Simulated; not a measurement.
# What other settings do to the phonons of SiTe2 monolayer (1T), part 2 of 2

Aim: a phonon run on SiTe2 monolayer (1T) at the usual settings, then tests of other inputs against it.

DFT PBEsol, scalar-relativistic, plane waves, PAW.

So far, highest frequency on the path or at a solved wavevector (cm⁻¹): step 3 (response at finite wavevector) 320.

**4. Test: field response on**

The change under test: field response on. The response to a static field needs a gap. Against the base run the input also has no q mesh and a cap on SCF iterations.

Input file input.yaml:

```yaml
crystal:
  lattice:
    - [3.7394202481, 0.0, 0.0]
    - [-1.869710124, 3.2384329303, 0.0]
    - [0.0, 0.0, 30.424]
  atoms:
    - { symbol: Si, position: [0.0, 0.0, 0.328687878] }
    - { symbol: Te, position: [0.3333333333, 0.6666666667, 0.381811638] }
    - { symbol: Te, position: [0.6666666667, 0.3333333333, 0.2755641179] }
  periodic: [true, true, false]
kpoints:
  mp_grid: { grid: [15, 15, 1] }
hamiltonian:
  xc: pbesol
scf:
  occupations: { method: methfessel_paxton, width: 0.15 }
  max_iter: 50
output:
  eigenvalues: true
phonons:
  method: dfpt
  dielectric: true
```

Command:

```
$ dft run input.yaml --threads 8 --pin off --max-ram 14336MiB --backend cpu --events-out ev --progress --plain --runs-dir out
```

Numbers of over 12 decimals in the logs are rounded to 6 here.

The program printed:

```text
Warning: phonons.dielectric: true without phonons.rigid_motions: the static dielectric tensor ε⁰ will be withheld (ε∞, Z* and the rows of modes are given); for a crystal or a slab, whose only rigid motions are the translations, set phonons.rigid_motions: translations
Warning: crystal.symmetry: narrowed to the stabiliser of the run's FFT grids — unitary ops 12 → 6. A phonons.method: dfpt run fills in the rows of the dynamical matrix that it does not solve by its symmetry operations, which is exact only for operations that map its FFT grids onto themselves: filled in by any other, the frequencies could depend on the order in which like atoms are typed, or, by more than the grids' own error, on where the crystal sits among the grids' points. Excluded: 6 operations. The run can therefore solve more perturbations, solve them on more k-points, or both, and cost more. [rest of the remark cut]
Engine: dft, aarch64-unknown-linux-gnu
Pseudopotentials: kind: paw
Pseudopotential: Si, paw, valence charge 4, recommended cutoff 420 eV (normal), Si.paw
Pseudopotential: Te, paw, valence charge 16, recommended cutoff 420 eV (normal), Te.paw
Functional definition: PBEsol
  exchange = pbesol_x
  correlation = pbesol_c
Crystal: 3 atoms, lattice volume = 368.430 Å³
Basis set: ecut = 420 eV, 7265 PW (Γ), exchange–correlation on 50×50×432 points (8 copies of the dense FFT grid, shifted against one another)
Bands: 22, of which v1, the nominal top of the filled ones, is band 18 counted from 1 (17 counted from 0)
Symmetry: 12 space group operations
k-points: 64 of 225 (irreducible under 2 space group operations, time reversal used)
Non-local potential: Si, projectors of the file, l = 0: 2, l = 1: 2, l = 2: 2
Non-local potential: Te, projectors of the file, l = 0: 2, l = 1: 2, l = 2: 2, l = 3: 2
PAW form: soft (Blöchl's): semilocal exchange-correlation on the pseudo side does not see the compensation charge
PAW frozen core: Si, regenerated for the run's functional, and the local potential with it (the file was generated under x = pbe(κ = 0.804, μ = 0.219515), c = pbe(β = 0.066725))
PAW frozen core: Te, regenerated for the run's functional, and the local potential with it (the file was generated under x = pbe(κ = 0.804, μ = 0.219515), c = pbe(β = 0.066725))
PAW one-centre angular grid: Si, 110 points (default); XC on 64 Gauss nodes
PAW one-centre angular grid: Te, 590 points (default); XC on 64 Gauss nodes
Initial density: superposition of atomic densities (neutral atoms: chi_scale 0, normalization atom), corrected by the library's trained network
Initial wavefunctions: pseudopotential atomic-orbital guess
Functional: x = pbesol(κ = 0.804, μ = 0.123457), c = pbesol(β = 0.046)
[...]
SCF iter   3: F=—  HF=-14424.391226 eV  |F-HF|=—  |Δ(HF+E_count)|=   1.92e-4  S|Δr|=    0.00e0  Δρ=2.05e-4  dr2=2.67e-4  ethr=3.69e-6  ⟨swp⟩=2.9  Hψ=2985  notcnv=0
SCF iter   4: F=—  HF=-14424.391167 eV  |F-HF|=—  |Δ(HF+E_count)|=   5.81e-5  S|Δr|=    0.00e0  Δρ=6.31e-5  dr2=1.57e-5  ethr=7.41e-7  ⟨swp⟩=3.0  Hψ=3078  notcnv=0
SCF iter   5: F=—  HF=-14424.391162 eV  |F-HF|=—  |Δ(HF+E_count)|=   5.38e-6  S|Δr|=    0.00e0  Δρ=1.27e-5  dr2=1.48e-6  ethr=4.36e-8  ⟨swp⟩=3.0  Hψ=3110  notcnv=0
SCF iter   6: F=—  HF=-14424.391198 eV  |F-HF|=—  |Δ(HF+E_count)|=   3.58e-5  S|Δr|=    0.00e0  Δρ=4.05e-6  dr2=1.05e-7  ethr=4.10e-9  ⟨swp⟩=3.6  Hψ=2752  notcnv=0
SCF iter   7: F=—  HF=-14424.391198 eV  |F-HF|=—  |Δ(HF+E_count)|=   4.59e-8  S|Δr|=    0.00e0  Δρ=5.74e-7  dr2=2.79e-9  ethr=2.91e-10  ⟨swp⟩=3.1  Hψ=2615  notcnv=0
SCF iter   8: F=-14424.391198 eV  HF=-14424.391198 eV  |F-HF|=1.20e-9  |Δ(HF+E_count)|=   1.17e-8  S|Δr|=    0.00e0  Δρ=1.26e-7  dr2=5.16e-11  ethr=1.00e-12  ⟨swp⟩=15.0  Hψ=14042  notcnv=0
SCF 1 converged in 8 iterations: F = -14424.391198 eV  dr2 = 5.16e-11
[...]
Step failed. What follows is not a result of the run: it is the report of the last solve that finished, which converged after 8 SCF iterations.
Free energy (F): -14424.391198 eV
Harris-Foulkes:  -14424.391198 eV  (|F-HF|=1.20e-9)
Internal energy: -14424.390348 eV  (E = F + TS)
E sigma→0 (E₀):  -14424.390985 eV
Entropy (-TS):   -0.000850 eV (-0.283 meV/atom)
Fermi energy:    -4.869084 eV
Step filling:    the computed levels leave a gap of 0.0000 eV = 0.0 smearing widths at the electron count; against every level under it full and every level over it empty, smearing changes F+E_penalty+E_count by -1.841 meV and its σ→0 estimate by -1.629 meV
--- Per-component energies (eV) ---
  E_band       = -991.347875
  E_kinetic    = 403.676585
  E_local      = -58246.193067  (includes V_loc(G=0)·N_el)
  E_nonlocal   = -590.866642
  E_hartree    = 29230.509820
  E_xc         = -302.051619
  E_vxc        = -255.983467  (∫ρ·V_xc dr)
  E_paw        = -9668.161403  (= ΣΔE_a)
  E_vpaw       = -763.000512  (= ΣTr[D̂ρ^β])
  E_aug_tail   = -0.000363  (compensation charges beyond the density's cutoff)
  E_ewald      = 24747.915149
  E_core_change = 0.781191  (= ΣΔE_core)
  E_smearing   = -0.000850  (= −TS)
  E_closure    = -0.000000  (closes the sum)
  Σ components = -14424.391198   (vs F -14424.391198, Δ=0.00e0)
--- Band table (eV; the first three rows and the last of 64) ---
  k-point 0: bands = [... 14 lower, -5.3608, -5.3608, -4.7756, -4.7756, -3.3433, -1.6588, -1.4920, -1.4920]
  k-point 1: bands = [... 14 lower, -6.0567, -5.6391, -5.0926, -4.6349, -2.9258, -1.7240 (-1.7240°), -1.4215, -1.2243]
  k-point 2: bands = [... 14 lower, -6.7505, -6.1117, -5.8767, -4.5643, -2.8157, -1.7505, -1.1876, -0.5992]
  k-point 63: bands = [... 14 lower, -8.8260, -7.9633, -6.9457, -5.7504, -3.6777, -1.8116, -0.3733, 0.2343]
  ° read free of the cell's end (the report's vacuum.weakly_bound_levels)
End of that report.
Error: Γ-DFPT ε∞ and Z* are undefined for a ground state with partly filled bands, as here, since free carriers in a crystal screen a static homogeneous field. In a gapped crystal the cause is smearing tails, as with the default Fermi–Dirac width of 0.1 eV at gaps under some 2 eV. If the crystal has a gap, set `scf.occupations.method: fixed`, or, in a phonon run without `phonons.dynamical_quadrupoles`, leave `phonons [...]
```

Run time: 6.1 s. Hardware: 8 threads of Arm Neoverse V2, shared host; peak memory 1.1 GiB.

The run ended with an error after its SCF cycle had converged; no result of it is taken.

The fault put into the input: a field response asked of a metal.

**5. Test: a typed displacement of 0.0005 Å**

The change under test: a typed displacement of 0.0005 Å. A short step drowns in force noise and a long one picks up anharmonic terms. Against the base run the input also has finite displacements, to which this key belongs, in place of linear response, in a 2×2×1 supercell and a 16×16×1 k mesh.

input.yaml, the sections that differ from step 4:

```yaml
kpoints:
  mp_grid: { grid: [16, 16, 1] }
scf:
  occupations: { method: methfessel_paxton, width: 0.15 }
phonons:
  method: fd
  supercell: [2, 2, 1]
  temperatures: { t_max: 1000, t_step: 50 }
  qpath:
    path:
      - [0.0, 0.0, 0.0]
      - [0.5, 0.0, 0.0]
      - [0.33333333, 0.33333333, 0.0]
      - [0.0, 0.0, 0.0]
    npoints: 10
  amplitude: 0.0005
# crystal, hamiltonian, output: as in step 4
```

The program printed:

```text
[...]
Crystal: 12 atoms, lattice volume = 1473.722 Å³
Basis set: ecut = 420 eV, 28961 PW (Γ), exchange–correlation on 100×100×432 points (8 copies of the dense FFT grid, shifted against one another)
Bands: 88, of which v1, the nominal top of the filled ones, is band 72 counted from 1 (71 counted from 0)
Symmetry: 48 space group operations
k-points: 10 of 64
[...]
SCF iter   1: F=—  HF=-57697.566979 eV  |F-HF|=—  |Δ(HF+E_count)|=         —  Δρ=3.44e-9  dr2=1.29e-13  ethr=1.00e-12  ⟨swp⟩=3.0  Hψ=2205  notcnv=0
[...]
SCF iter   2: F=-57697.566979 eV  HF=-57697.566979 eV  |F-HF|=1.16e-10  |Δ(HF+E_count)|=    0.00e0  S|Δr|=    0.00e0  Δρ=1.96e-9  dr2=7.59e-14  ethr=1.00e-12  ⟨swp⟩=7.4  Hψ=3919  notcnv=0
SCF 1 converged in 2 iterations: F = -57697.566979 eV  dr2 = 7.59e-14
[...]
Symmetry: 2 space group operations
k-points: 21 of 64 (time reversal used)
iter 1 solved again at ethr=1.18e-10 eV; its pass at ethr=3.10e-3 eV (dr2=1.70e-7 eV) is discarded
[...]
SCF iter   8: F=-57697.566978 eV  HF=-57697.566978 eV  |F-HF|=1.67e-10  |Δ(HF+E_count)|=  1.82e-10  S|Δr|=    0.00e0  Δρ=9.33e-10  dr2=1.83e-14  ethr=1.00e-12  ⟨swp⟩=6.9  Hψ=7437  notcnv=0
SCF 2 converged in 8 iterations: F = -57697.566978 eV  dr2 = 1.83e-14
[...]
Symmetry: 6 space group operations
k-points: 10 of 64 (time reversal used)
[...]
SCF iter   8: F=-57697.566978 eV  HF=-57697.566978 eV  |F-HF|=1.46e-10  |Δ(HF+E_count)|=  3.64e-11  S|Δr|=    0.00e0  Δρ=1.49e-9  dr2=1.03e-13  ethr=1.00e-12  ⟨swp⟩=7.3  Hψ=3938  notcnv=0
SCF 3 converged in 8 iterations: F = -57697.566978 eV  dr2 = 1.03e-13
[...]
SCF iter   9: F=-57697.566978 eV  HF=-57697.566978 eV  |F-HF|=1.46e-11  |Δ(HF+E_count)|=  1.31e-10  S|Δr|=    0.00e0  Δρ=1.03e-10  dr2=1.75e-16  ethr=1.00e-12  ⟨swp⟩=5.0  Hψ=3424  notcnv=0
SCF 4 converged in 9 iterations: F = -57697.566978 eV  dr2 = 1.75e-16
[...]
SCF iter   8: F=-57697.566983 eV  HF=-57697.566983 eV  |F-HF|=2.04e-10  |Δ(HF+E_count)|=  6.55e-11  S|Δr|=    0.00e0  Δρ=1.04e-9  dr2=3.04e-14  ethr=1.00e-12  ⟨swp⟩=6.9  Hψ=7741  notcnv=0
SCF 5 converged in 8 iterations: F = -57697.566983 eV  dr2 = 3.04e-14
[...]
SCF iter   6: F=-57697.566973 eV  HF=-57697.566973 eV  |F-HF|=1.60e-10  |Δ(HF+E_count)|=  9.46e-11  S|Δr|=    0.00e0  Δρ=3.53e-9  dr2=1.66e-13  ethr=1.00e-12  ⟨swp⟩=6.1  Hψ=9861  notcnv=0
SCF 6 converged in 6 iterations: F = -57697.566973 eV  dr2 = 1.66e-13
[...]
SCF converged after 2 iterations
[...]
Free energy (F): -57697.566979 eV
[...]
Internal energy: -57697.561057 eV  (E = F + TS)
E sigma→0 (E₀):  -57697.565498 eV
Entropy (-TS):   -0.005922 eV (-0.493 meV/atom)
Fermi energy:    -4.879351 eV
[...]
--- Forces (eV/Å), atoms counted from 1 ---
  atom   1  Si    -0.00000000     0.00000000    -0.00000000
  atom   2  Te    -0.00000000    -0.00000000     0.01781172
  atom   3  Te     0.00000000    -0.00000000    -0.01781172
  atom   4  Si    -0.00000000     0.00000000    -0.00000000
  atom   5  Te    -0.00000000    -0.00000000     0.01781172
  atom   6  Te     0.00000000     0.00000000    -0.01781172
  atom   7  Si     0.00000000    -0.00000000     0.00000000
  atom   8  Te    -0.00000000     0.00000000     0.01781172
  atom   9  Te     0.00000000     0.00000000    -0.01781172
  atom  10  Si     0.00000000    -0.00000000     0.00000000
  atom  11  Te    -0.00000000    -0.00000000     0.01781172
  atom  12  Te     0.00000000    -0.00000000    -0.01781172
  max |Σ_I F_I| component: 1.04e-17 eV/Å
--- Band table (eV; the first three rows and the last of 10) ---
  k-point 0: bands = [... 68 lower, -5.3630, -5.3630, -5.3218, -5.3218, -5.3218, -4.7799, -4.7799, -3.3447, ... 12 higher]
  k-point 1: bands = [... 68 lower, -5.6090, -5.3363, -5.2706, -5.0576, -4.9943, -4.9943, -4.6495, -2.9638, ... 12 higher]
  k-point 2: bands = [... 68 lower, -5.9118, -5.7750, -5.2218, -5.0362, -4.5664, -4.3877, -4.3877, -2.7688, ... 12 higher]
  k-point 9: bands = [... 68 lower, -6.1744, -5.7156, -5.6236, -5.6236, -4.2085, -3.2439, -3.2417, -3.2417, ... 12 higher]
  ° read free of the cell's end (the report's vacuum.weakly_bound_levels)
--- Phonons: 5 displaced members + reference (amplitude 0.0005 Å, Σ member SCF iterations 39) ---
  symmetry images taken by strict's conditions (phonons.symmetry_images: auto; settled by no image being taken that strict refuses)
  ASR residual: 2.977e-5 → 0.000e0 eV/Å²; symmetrization residual: 2.102e-5 eV/Å²
  largest component of a force at the reference: 1.8e-2 eV/Å
  ASR residual per site (eV/Å²): 1.26e-5 2.98e-5 2.98e-5
  Γ frequencies (cm⁻¹): 0.00 0.00 0.00 84.21 84.21 147.05 201.36 201.36 296.92
[...]
zero-point energy: 0.078413 eV/cell   skipped modes (ω ≤ 0): 3   left out of the sums: 8.33e-4 of the cell's modes: C_V's classical limit lies that fraction below 3 k_B per atom; for a crystal, a wire or a layer, F and S can be off by more, and a phonons.interpolated_qmesh denser along its periods is the remedy for the sampling
```

It took 2.1 min on 8 threads; peak memory 5.7 GiB.

This step gave:

| Item | Value |
| --- | --- |
| atoms in the supercell | 12 |
| sum-rule residual before enforcement | 2.98e-5 eV/Å² |
| lowest frequency on the path | 0 cm⁻¹ |
| highest frequency on the path or at a solved wavevector | 309.2 cm⁻¹ |
| mean frequency | 140.7 cm⁻¹ |
| highest optical mode at the zone centre (no LO-TO term) | 296.9 cm⁻¹ |
| lowest optical zone-centre mode | 84.21 cm⁻¹ |
| zero-point energy per atom | 26.14 meV |
| heat capacity at 300 K | 23.69 J/(mol atoms K) |
| vibrational entropy at 300 K | 41.05 J/(mol atoms K) |

Patterns of degenerate modes are one choice out of their space. Modes at Γ, with each element's share of the kinetic energy:

| mode | frequency (cm⁻¹) | symmetry | Si % | Te % |
| --- | --- | --- | --- | --- |
| 1 | 0.0 | acoustic | 10 | 90 |
| 2 | 0.0 | acoustic | 10 | 90 |
| 3 | 0.0 | acoustic | 10 | 90 |
| 4 | 84.2 | Eg | 0 | 100 |
| 5 | 84.2 | Eg | 0 | 100 |
| 6 | 147.1 | A1g | 0 | 100 |
| 7 | 201.4 | Eu | 90 | 10 |
| 8 | 201.4 | Eu | 90 | 10 |
| 9 | 296.9 | A2u | 90 | 10 |

With finite displacements and a typed displacement of 0.0005 Å in place of linear response, the modes at Γ move by up to 7.2 cm⁻¹.

**6. Test: Methfessel-Paxton smearing 0.05 eV**

The change under test: Methfessel-Paxton smearing 0.05 eV. Smearing changes how the states near the Fermi level or the gap screen a displacement. Against the base run the input also has a 2×2×1 q mesh and a 16×16×1 k mesh.

input.yaml: that of step 5 with these lines changed.

```diff
@@ -15,3 +15,3 @@
 scf:
-  occupations: { method: methfessel_paxton, width: 0.15 }
+  occupations: { method: methfessel_paxton, width: 0.05 }
 output:
@@ -19,4 +19,4 @@
 phonons:
-  method: fd
-  supercell: [2, 2, 1]
+  method: dfpt
+  qmesh: [2, 2, 1]
   temperatures: { t_max: 1000, t_step: 50 }
@@ -29,2 +29 @@
     npoints: 10
-  amplitude: 0.0005
```

The program printed:

```text
[...]
Crystal: 3 atoms, lattice volume = 368.430 Å³
Basis set: ecut = 420 eV, 7265 PW (Γ), exchange–correlation on 50×50×432 points (8 copies of the dense FFT grid, shifted against one another)
Bands: 22, of which v1, the nominal top of the filled ones, is band 18 counted from 1 (17 counted from 0)
Symmetry: 12 space group operations
k-points: 30 of 256 (irreducible under 6 space group operations, time reversal used)
[...]
SCF iter   1: F=—  HF=-14424.392247 eV  |F-HF|=—  |Δ(HF+E_count)|=         —  Δρ=1.32e-3  dr2=1.01e-2  ethr=1.77e-3  ⟨swp⟩=15.9  Hψ=5602  notcnv=0
[...]
SCF iter   9: F=-14424.390377 eV  HF=-14424.390377 eV  |F-HF|=3.89e-10  |Δ(HF+E_count)|=   1.48e-9  S|Δr|=    0.00e0  Δρ=3.61e-8  dr2=5.00e-12  ethr=1.00e-12  ⟨swp⟩=10.7  Hψ=5304  notcnv=0
SCF 1 converged in 9 iterations: F = -14424.390377 eV  dr2 = 5.00e-12
[...]
SCF converged after 9 iterations
[...]
Free energy (F): -14424.390377 eV
[...]
Internal energy: -14424.389722 eV  (E = F + TS)
E sigma→0 (E₀):  -14424.390213 eV
Entropy (-TS):   -0.000655 eV (-0.218 meV/atom)
Fermi energy:    -4.869552 eV
[...]
--- Band table (eV; the first three rows and the last of 30) ---
  k-point 0: bands = [... 14 lower, -5.3621, -5.3621, -4.7787, -4.7787, -3.3441, -1.6602, -1.4929, -1.4929]
  k-point 1: bands = [... 14 lower, -5.9914, -5.6135, -5.0565, -4.6484, -2.9631, -1.7040 (-1.7040°), -1.4312, -1.2691]
  k-point 2: bands = [... 14 lower, -6.7608, -6.0528, -5.7739, -4.5652, -2.7680, -1.7911, -1.2261, -0.6545]
  k-point 29: bands = [... 14 lower, -9.4003, -9.1158, -6.5119, -6.2021, -4.2077, -1.0886, -0.5590, -0.1653]
  ° read free of the cell's end (the report's vacuum.weakly_bound_levels)
[...]
ASR residual: 1.344e-4 → 0.000e0 eV/Å²; symmetrization residual: 1.360e-6 eV/Å²
[...]
ASR residual per site (eV/Å²): 2.29e-5 1.33e-4 1.34e-4
  Γ frequencies (cm⁻¹): 0.00 0.00 0.00 81.42 81.42 143.41 201.45 201.45 297.94
--- Phonons (arbitrary-q DFPT): 2 irreducible q on the 2×2×1 mesh ---
[...]
interpolated dispersion: 31 rows × 9 modes
[...]
```

Elapsed: 1.9 min, on 8 threads; peak memory 2.1 GiB; 14 min of CPU time.

Numbers from this step:

```
sum-rule residual before enforcement                       : 1.34e-4 eV/Å²
lowest frequency on the path                               : -3.344 cm⁻¹
highest frequency on the path or at a solved wavevector    : 301.4 cm⁻¹
mean frequency                                             : 136.7 cm⁻¹
highest optical mode at the zone centre (no LO-TO term)    : 297.9 cm⁻¹
lowest optical zone-centre mode                            : 81.42 cm⁻¹
lowest mode on the q mesh (acoustic modes at Γ apart)      : 46.66 cm⁻¹
zero-point energy per atom                                 : 25.39 meV
vibrational entropy at 300 K                               : 42.26 J/(mol atoms K)
edges of the widest gap between branches, on path and mesh : 143.4, 201.4 cm⁻¹
```

Frequencies (cm⁻¹) solved at each irreducible wavevector; negative means imaginary. Frequencies by wavevector, by row:

| q in reciprocal lattice units | star | mode 1 | mode 2 | mode 3 | mode 4 | mode 5 | mode 6 | mode 7 | mode 8 | mode 9 |
| --- | --- | --- | --- | --- | --- | --- | --- | --- | --- | --- |
| 0 0 0 | 1 | 0 | 0 | 0 | 81.4 | 81.4 | 143.4 | 201.4 | 201.4 | 297.9 |
| 0 -0.5 0 | 3 | 46.7 | 62.5 | 73.2 | 90.6 | 107.1 | 111.2 | 238.5 | 244.7 | 301.4 |

Patterns of degenerate modes are one choice out of their space. Modes at Γ, with each element's share of the kinetic energy:

| mode | frequency (cm⁻¹) | symmetry | Si % | Te % |
| --- | --- | --- | --- | --- |
| 1 | 0.0 | acoustic | 10 | 90 |
| 2 | 0.0 | acoustic | 10 | 90 |
| 3 | 0.0 | acoustic | 10 | 90 |
| 4 | 81.4 | Eg | 0 | 100 |
| 5 | 81.4 | Eg | 0 | 100 |
| 6 | 143.4 | A1g | 0 | 100 |
| 7 | 201.4 | Eu | 90 | 10 |
| 8 | 201.4 | Eu | 90 | 10 |
| 9 | 297.9 | A2u | 90 | 10 |

With Methfessel-Paxton smearing 0.05 eV the modes at Γ move by up to 6.1 cm⁻¹.

**7. Outcome**

```json
{
 "highest optical mode at the zone centre (no LO-TO term), base": "304 cm⁻¹",
 "lowest optical zone-centre mode, base": "82.0 cm⁻¹",
 "highest optical mode at the zone centre (no LO-TO term), a typed displacement of 0.0005 Å": "297 cm⁻¹",
 "lowest optical zone-centre mode, a typed displacement of 0.0005 Å": "84.2 cm⁻¹",
 "highest optical mode at the zone centre (no LO-TO term), Methfessel-Paxton smearing 0.05 eV": "298 cm⁻¹",
 "lowest optical zone-centre mode, Methfessel-Paxton smearing 0.05 eV": "81.4 cm⁻¹"
}
```

Of the tests that ran, the largest move (7.2 cm⁻¹) comes with a typed displacement of 0.0005 Å. With field response on the run ended with an error: a field response asked of a metal. With finite displacements and a typed displacement of 0.0005 Å in place of linear response, the modes at Γ move by up to 7.2 cm⁻¹. With Methfessel-Paxton smearing 0.05 eV the modes at Γ move by up to 6.1 cm⁻¹. With no gap, or one that is small against the smearing, the frequencies hang on the k mesh and the smearing, most of all near Kohn anomalies. In a sheet or slab the interpolated bending branch near Γ is rough, since the rotational sum rule isn't imposed. Spin-orbit coupling is left out, which can matter for the heavy elements here. A phonon run warned that its eigensolver left some bands unconverged in a pass. The starting cell was built on a prototype and not taken from a measurement. These are harmonic frequencies at zero temperature: anharmonic shifts, linewidths and thermal expansion are left out.

[Logs are printed without paths, hosts, clocks, repeated set-up lines and the standing remarks that a program may print on its own settings, such as how far it seeks lower states.]

[Hosts, paths, dates, database ids (printed as entryN), source tags and the programs' standing remarks are cut or masked in the printed files.]
